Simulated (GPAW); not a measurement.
# H/Al(100): work function by functional and basis, part 2 of 3

Aim: the work function of both faces of H/Al(100), and its spread over functionals and bases.

GPAW 26.7.0; GPAW, PAW setups; slab in vacuum, relaxation (the session's first sound run).

So far, upper work function (eV): step 2 (relaxing the atoms) 4.12; step 3 (plane waves, PBE) 4.12.

### 4. Self-consistent run: xc = "RPBE"

The same geometry under RPBE, to see how far the functional moves the levels against the vacuum.

run.py

```python
import json
import numpy as np
from ase import Atoms
from gpaw import GPAW, PW

slab = Atoms(
    ['Al', 'Al', 'Al', 'Al', 'H'],
    positions=[
        [1.43189, 1.43189, 7.00000],
        [0.00000, 0.00000, 9.02500],
        [1.43189, 1.43189, 11.04676],
        [-0.00000, 0.00000, 13.05301],
        [1.43189, -0.00000, 14.13996]],
    cell=[[2.86378, 0.0, 0.0], [0.0, 2.86378, 0.0], [0.0, 0.0, 20.58499]],
    pbc=[True, True, False])

slab.calc = GPAW(mode=PW(500), xc='RPBE', kpts={'size': (11, 11, 1), 'gamma': True},
                 occupations={'name': 'fermi-dirac', 'width': 0.1}, nbands='200%',
                 convergence={'density': 1e-05}, maxiter=200,
                 poissonsolver={'dipolelayer': 'xy'},
                 symmetry={'tolerance': 1e-3}, txt='slab.txt')
result = {}
energy = slab.get_potential_energy()
fermi = slab.calc.get_fermi_level()
v = slab.calc.get_electrostatic_potential().mean((0, 1)) - fermi
n = slab.calc.get_pseudo_density().mean((0, 1))
L = slab.cell[2, 2]
z = np.arange(len(v)) * L / len(v)
low, high = slab.positions[:, 2].min(), slab.positions[:, 2].max()
below, above = np.interp([low - 4.8, high + 4.8], z, v)
slopes = [np.interp(x, z, np.gradient(v, z)) for x in (low - 4.8, high + 4.8)]
eps = np.array([[slab.calc.get_eigenvalues(k, s) for k in range(len(slab.calc.get_ibz_k_points()))]
                for s in range(slab.calc.get_number_of_spins())]) - fermi
top, bottom = eps[eps < 0].max(), eps[eps > 0].min()
dipole = slab.get_dipole_moment()[2]
print(f'energy {energy:.4f} eV, Fermi level {fermi:.4f} eV, dipole {dipole:.5f} e A')
print(f'potential 4.8 A off the faces, from the Fermi level: lower {below:.4f} eV, upper {above:.4f} eV')
print(f'slope of the potential there: lower {slopes[0]:.5f}, upper {slopes[1]:.5f} eV/A')
print(f'nearest levels on the mesh: {top:.4f} and {bottom:.4f} eV')
print('magnetic moment', round(slab.get_magnetic_moment(), 3))
result.update(energy=energy, fermi=fermi, dipole=dipole, below=below, above=above, slopes=slopes, edges=[top, bottom],
              z=z.tolist(), v=v.tolist(), n=n.tolist(), positions=slab.positions.tolist(),
              forces=slab.get_forces(apply_constraint=False).tolist(), moments=slab.get_magnetic_moments().tolist())
json.dump(result, open('result.json', 'w'))
```

On the command line:

```
$ OMP_NUM_THREADS=1 OPENBLAS_NUM_THREADS=1 python run.py
```

Output:

```text
energy -16.2693 eV, Fermi level 0.5397 eV, dipole 0.00479 e A
potential 4.8 A off the faces, from the Fermi level: lower 4.1380 eV, upper 4.0290 eV
slope of the potential there: lower -0.00066, upper 0.00002 eV/A
nearest levels on the mesh: -0.0094 and 0.0022 eV
magnetic moment 0.0
```

It took 36 s on 1 thread of Arm Neoverse V2, shared host; peak memory 0.22 GiB.

This step gave:

```
dipole along the normal                    : 0.004791 e·Å
levels nearest the Fermi level on the mesh : -0.009351, 0.002230 eV from the Fermi level
upper work function                        : 4.029 eV
lower work function                        : 4.138 eV
```

The electrostatic potential energy of an electron (without an applied field's), less the Fermi level, planar mean oscillates, so the rows of the table below give means over windows of 1 Å about each position, cut where the curve ends. Its maxima inside the range that stand out by 2 % of the span (Å: eV): 8.0: -2.10, 10.0: -2.15, 12.0: -2.26. Its minima: 7.0: -13.3, 9.1: -13.6, 11.1: -13.7, 13.1: -13.8.

The electrostatic potential energy of an electron (without an applied field's), less the Fermi level, planar mean by z; means over each step:

```
z (Å)  electrostatic potential energy of an electron (without an applied field's), less the Fermi level, planar mean (eV)
    0                                                                                                                4.12
    1                                                                                                                4.14
    2                                                                                                                4.14
    3                                                                                                                4.14
    4                                                                                                                4.11
    5                                                                                                                3.73
    6                                                                                                              -0.226
    7                                                                                                               -10.6
    8                                                                                                               -3.63
    9                                                                                                               -10.8
   10                                                                                                               -3.70
   11                                                                                                               -10.8
   12                                                                                                               -3.86
   13                                                                                                               -10.9
   14                                                                                                               -2.48
   15                                                                                                                3.26
   16                                                                                                                3.99
   17                                                                                                                4.03
   18                                                                                                                4.03
   19                                                                                                                4.03
   20                                                                                                                4.03
```

The pseudo valence density, planar mean oscillates, so the rows of the table below give means over windows of 1.91 Å about each position, cut where the curve ends. Its maxima inside the range that stand out by 2 % of the span (Å: e/Å³): 6.5: 0.159, 8.4: 0.200, 10.3: 0.203, 12.2: 0.206, 13.9: 0.223. Its minima: 7.1: 0.131, 9.0: 0.134, 11.1: 0.128, 13.0: 0.130.

The pseudo valence density, planar mean by z; means over each step:

z (Å), pseudo valence density, planar mean (e/Å³) and a bar:
```
     0.95      0.000 
     2.86      0.000 
     4.77      0.014 ##
     6.68      0.140 #######################
     8.59      0.179 ##############################
    10.50      0.180 ##############################
    12.41      0.182 ##############################
    14.32      0.133 ######################
    16.23      0.002 
    18.14      0.000
```

Force by atom:

```
atom  x (eV/Å)  y (eV/Å)  z (eV/Å)   size
 Al1     0.000     0.000    -0.102  0.102
 Al2     0.000     0.000     0.030  0.030
 Al3     0.000     0.000     0.002  0.002
 Al4     0.000     0.000     0.012  0.012
  H5     0.000     0.000     0.057  0.057
```

The upper face's work function is 4.029 eV, against 4.120 eV in the first plane-wave PBE run at this geometry.

### 5. OptPBE vdW: xc = "optPBE-vdW"

The same geometry under optPBE-vdW, to see how far the functional moves the levels against the vacuum (the van der Waals functionals take revPBE setups).

Changes to run.py since step 4:

```diff
@@ -16,3 +16,3 @@
 
-slab.calc = GPAW(mode=PW(500), xc='RPBE', kpts={'size': (11, 11, 1), 'gamma': True},
+slab.calc = GPAW(mode=PW(500), xc='optPBE-vdW', kpts={'size': (11, 11, 1), 'gamma': True},
                  occupations={'name': 'fermi-dirac', 'width': 0.1}, nbands='200%',
```

Output:

```text
energy -37.6406 eV, Fermi level 0.4065 eV, dipole 0.00279 e A
potential 4.8 A off the faces, from the Fermi level: lower 4.3141 eV, upper 4.2494 eV
slope of the potential there: lower -0.00093, upper 0.00003 eV/A
nearest levels on the mesh: -0.0110 and 0.0060 eV
magnetic moment 0.0
```

Run time: 48 s. Hardware: 1 thread; peak memory 0.35 GiB.

This step gave:

* dipole along the normal: 0.002788 e·Å
* levels nearest the Fermi level on the mesh: -0.01105, 0.005987 eV from the Fermi level
* upper work function: 4.249 eV
* lower work function: 4.314 eV

The upper face's work function is 4.249 eV, against 4.120 eV in the first plane-wave PBE run at this geometry.

### 6. Self-consistent run: xc = "revPBE"

The same geometry under revPBE, to see how far the functional moves the levels against the vacuum.

Changes to run.py since step 5:

```diff
@@ -16,3 +16,3 @@
 
-slab.calc = GPAW(mode=PW(500), xc='optPBE-vdW', kpts={'size': (11, 11, 1), 'gamma': True},
+slab.calc = GPAW(mode=PW(500), xc='revPBE', kpts={'size': (11, 11, 1), 'gamma': True},
                  occupations={'name': 'fermi-dirac', 'width': 0.1}, nbands='200%',
```

Output:

```text
energy -16.3989 eV, Fermi level 0.5290 eV, dipole 0.00487 e A
potential 4.8 A off the faces, from the Fermi level: lower 4.1400 eV, upper 4.0293 eV
slope of the potential there: lower -0.00065, upper 0.00002 eV/A
nearest levels on the mesh: -0.0091 and 0.0040 eV
magnetic moment 0.0
```

Run time: 36 s. Hardware: 1 thread; peak memory 0.22 GiB.

This step gave:

| Quantity | Value |
| --- | --- |
| dipole along the normal | 0.004870 e·Å |
| levels nearest the Fermi level on the mesh | -0.009083, 0.004045 eV from the Fermi level |
| upper work function | 4.029 eV |
| lower work function | 4.140 eV |

The upper face's work function is 4.029 eV, against 4.120 eV in the first plane-wave PBE run at this geometry.

### 7. Self-consistent run: xc = "LDA"

The same geometry under LDA, to see how far the functional moves the levels against the vacuum.

Changes to run.py since step 6:

```diff
@@ -16,3 +16,3 @@
 
-slab.calc = GPAW(mode=PW(500), xc='revPBE', kpts={'size': (11, 11, 1), 'gamma': True},
+slab.calc = GPAW(mode=PW(500), xc='LDA', kpts={'size': (11, 11, 1), 'gamma': True},
                  occupations={'name': 'fermi-dirac', 'width': 0.1}, nbands='200%',
```

Output:

```text
energy -19.0535 eV, Fermi level 0.2721 eV, dipole 0.00187 e A
potential 4.8 A off the faces, from the Fermi level: lower 4.3571 eV, upper 4.3126 eV
slope of the potential there: lower -0.00059, upper 0.00002 eV/A
nearest levels on the mesh: -0.0002 and 0.0188 eV
magnetic moment 0.0
```

Elapsed: 34 s, on 1 thread; peak memory 0.22 GiB.

Numbers from this step:

- dipole along the normal: 0.001869 e·Å
- levels nearest the Fermi level on the mesh: -2.12e-4, 0.01875 eV from the Fermi level
- upper work function: 4.313 eV
- lower work function: 4.357 eV

The electrostatic potential energy of an electron (without an applied field's), less the Fermi level, planar mean by z:

z (Å), electrostatic potential energy of an electron (without an applied field's), less the Fermi level, planar mean (eV) and a bar from the least value:
```
      0.0        4.3 ##############################
      0.5        4.4 ##############################
      1.0        4.4 ##############################
      1.5        4.4 ##############################
      2.0        4.4 ##############################
      2.5        4.4 ##############################
      3.0        4.4 ##############################
      3.5        4.4 ##############################
      4.0        4.3 ##############################
      4.5        4.3 ##############################
      5.0        4.0 #############################
      5.5        3.2 ############################
      6.0        0.7 ########################
      6.5       -5.9 ############
      7.0      -13.0 
      7.5       -6.4 ############
      8.0       -1.8 ###################
      8.5       -6.0 ############
      9.0      -13.2 
      9.5       -6.9 ###########
     10.0       -1.9 ###################
     10.5       -5.7 #############
     11.0      -13.2 
     11.5       -7.3 ##########
     12.0       -2.0 ###################
     12.5       -5.6 #############
     13.0      -13.3 
     13.5       -7.5 ##########
     14.0       -2.1 ###################
     14.5        1.8 ##########################
     15.0        3.7 #############################
     15.5        4.2 ##############################
     16.0        4.3 ##############################
     16.5        4.3 ##############################
     17.0        4.3 ##############################
     17.5        4.3 ##############################
     18.0        4.3 ##############################
     18.5        4.3 ##############################
     19.0        4.3 ##############################
     19.5        4.3 ##############################
     20.0        4.3 ##############################
```

The upper face's work function is 4.313 eV, against 4.120 eV in the first plane-wave PBE run at this geometry.

### 8. Self-consistent run: xc = "vdW-DF2"

The same geometry under vdW-DF2, to see how far the functional moves the levels against the vacuum (the van der Waals functionals take revPBE setups).

Changes to run.py since step 7:

```diff
@@ -16,3 +16,3 @@
 
-slab.calc = GPAW(mode=PW(500), xc='LDA', kpts={'size': (11, 11, 1), 'gamma': True},
+slab.calc = GPAW(mode=PW(500), xc='vdW-DF2', kpts={'size': (11, 11, 1), 'gamma': True},
                  occupations={'name': 'fermi-dirac', 'width': 0.1}, nbands='200%',
```

Output:

```text
energy -103.7220 eV, Fermi level 0.3520 eV, dipole -0.00197 e A
potential 4.8 A off the faces, from the Fermi level: lower 4.3302 eV, upper 4.3705 eV
slope of the potential there: lower -0.00098, upper 0.00006 eV/A
nearest levels on the mesh: -0.0020 and 0.0223 eV
magnetic moment 0.0
```

It took 67 s on 1 thread; peak memory 0.35 GiB.

Numbers from this step:

```
dipole along the normal                    : -0.001969 e·Å
levels nearest the Fermi level on the mesh : -0.001951, 0.02233 eV from the Fermi level
upper work function                        : 4.370 eV
lower work function                        : 4.330 eV
```

Electrostatic potential energy of an electron (without an applied field's), less the Fermi level, planar mean against z:

```
z (Å)  electrostatic potential energy of an electron (without an applied field's), less the Fermi level, planar mean (eV)
  0.0                                                                                                                4.35
  0.5                                                                                                                4.33
  1.0                                                                                                                4.33
  1.5                                                                                                                4.33
  2.0                                                                                                                4.33
  2.5                                                                                                                4.33
  3.0                                                                                                                4.33
  3.5                                                                                                                4.32
  4.0                                                                                                                4.30
  4.5                                                                                                                4.22
  5.0                                                                                                                3.96
  5.5                                                                                                                3.11
  6.0                                                                                                               0.573
  6.5                                                                                                               -6.06
  7.0                                                                                                               -13.2
  7.5                                                                                                               -6.56
  8.0                                                                                                               -2.05
  8.5                                                                                                               -6.20
  9.0                                                                                                               -13.4
  9.5                                                                                                               -7.12
 10.0                                                                                                               -2.09
 10.5                                                                                                               -5.86
 11.0                                                                                                               -13.4
 11.5                                                                                                               -7.55
 12.0                                                                                                               -2.21
 12.5                                                                                                               -5.88
 13.0                                                                                                               -13.6
 13.5                                                                                                               -7.75
 14.0                                                                                                               -2.18
 14.5                                                                                                                1.82
 15.0                                                                                                                3.76
 15.5                                                                                                                4.23
 16.0                                                                                                                4.34
 16.5                                                                                                                4.36
 17.0                                                                                                                4.37
 17.5                                                                                                                4.37
 18.0                                                                                                                4.37
 18.5                                                                                                                4.37
 19.0                                                                                                                4.37
 19.5                                                                                                                4.37
 20.0                                                                                                                4.37
```

The upper face's work function is 4.370 eV, against 4.120 eV in the first plane-wave PBE run at this geometry.

(Part 2 of 3 ends here.)

[Logs are printed without paths, hosts, clocks, repeated set-up lines and the standing remarks that a program may print on its own settings, such as how far it seeks lower states.]

[Hosts, paths, dates, database ids (printed as entryN), source tags and the programs' standing remarks are cut or masked in the printed files.]
